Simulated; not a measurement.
## Random alloy of the diamond Si-Ge line, x = 0.5 (64 atoms): a reference run and its variants

The cell holds 64 atoms: 32 Ge and 32 Si. Its edges and angles: a = 11.229 Å, b = 11.229 Å, c = 11.229 Å, α = 90.0°, β = 90.0°, γ = 90.0°. It derives from Si (diamond Si-Ge) and Ge, repeated 2×2×2. Diamond Si-Ge: 64 atoms, 32 of 64 Si sites given to Ge at random, cell and internal coordinates interpolated linearly between the end members (Vegard's rule); not relaxed, displaced by a Gaussian of 0.02 Å. Lattice constants are starting values near those of PBE.

Geometry: as built.

Reference run: Kohn-Sham DFT, PBE, PAW (set soft_2), plane waves, cutoff 420 eV, Γ point, fixed occupations.

| Property | Result |
| --- | --- |
| r.m.s. force component | 0.3855 eV/Å |
| pressure | -0.01105 GPa |
| gap (highest filled to lowest empty level) | 0.4676 eV |
| SCF cycles | 8 |
| time | 21 s on 4 threads of Arm Neoverse V1, shared host |

**Question.** The same geometry is run again with each of these changes. How far do the results move, and how long does each run take?
- functional HSE06
- functional r2SCAN (500 eV)
- functional LDA
- functional HSE06, support functions
- functional PBE0
- functional PBEsol
- functional B3LYP
- scf.occupations.method = "methfessel_paxton" and scf.occupations.width = 0.1

Each row is set against the plane-wave reference (Kohn-Sham DFT, PBE, PAW (set soft_2), plane waves; r.m.s. force component 0.385 eV/Å). Energies are set beside the reference only for runs with its functional, potentials and electron count. Times are for 4 threads of Arm Neoverse V1, shared host. The reference's time includes grids, which some other runs skip.

```csv
run,"Δ force, r.m.s. (meV/Å)",share of r.m.s. force (%),Δ energy (meV/atom),Δ pressure (GPa),Δ gap (eV),cycles,time,host memory (GiB)
reference,-,-,-,-,-,8,21 s,1.7
functional HSE06,23.1,6.00,-,-2.06,0.689,26,6.5 min,4.0
functional r2SCAN (500 eV),29.2,7.57,-,-2.24,0.257,8,52 s,4.1
functional LDA,53.3,13.8,-,-4.12,-0.145,8,18 s,1.6
"functional HSE06, support functions",23.0,5.97,-,-2.06,0.689,12,18 min,11
functional PBE0,24.9,6.47,-,-2.27,1.36,26,6.7 min,4.0
functional PBEsol,33.6,8.72,-,-2.37,-0.0862,8,18 s,1.7
functional B3LYP,20.8,5.38,-,0.553,1.14,24,5.7 min,3.9
scf.occupations.method = "methfessel_paxton" and scf.occupations.width = 0.1,0.517,0.134,0.0033,-0.0012,-2.0e-4,8,19 s,1.7
```

Among the changes of functional, dispersion, potentials or spin set against this reference that can be judged, functional LDA moves the forces most, by 53 meV/Å r.m.s. (14 %). Left aside, for changing more than the model or being in doubt: functional HSE06, support functions (23 meV/Å). The setting scf.occupations.method = "methfessel_paxton" and scf.occupations.width = 0.1 changes forces by 0.52 meV/Å r.m.s. The gap changes by +0.69 eV with HSE06. 

[Logs are printed without paths, hosts, clocks, repeated set-up lines and the standing remarks that a program may print on its own settings, such as how far it seeks lower states.]

[Hosts, paths, dates, database ids (printed as entryN), source tags and the programs' standing remarks are cut or masked in the printed files.]
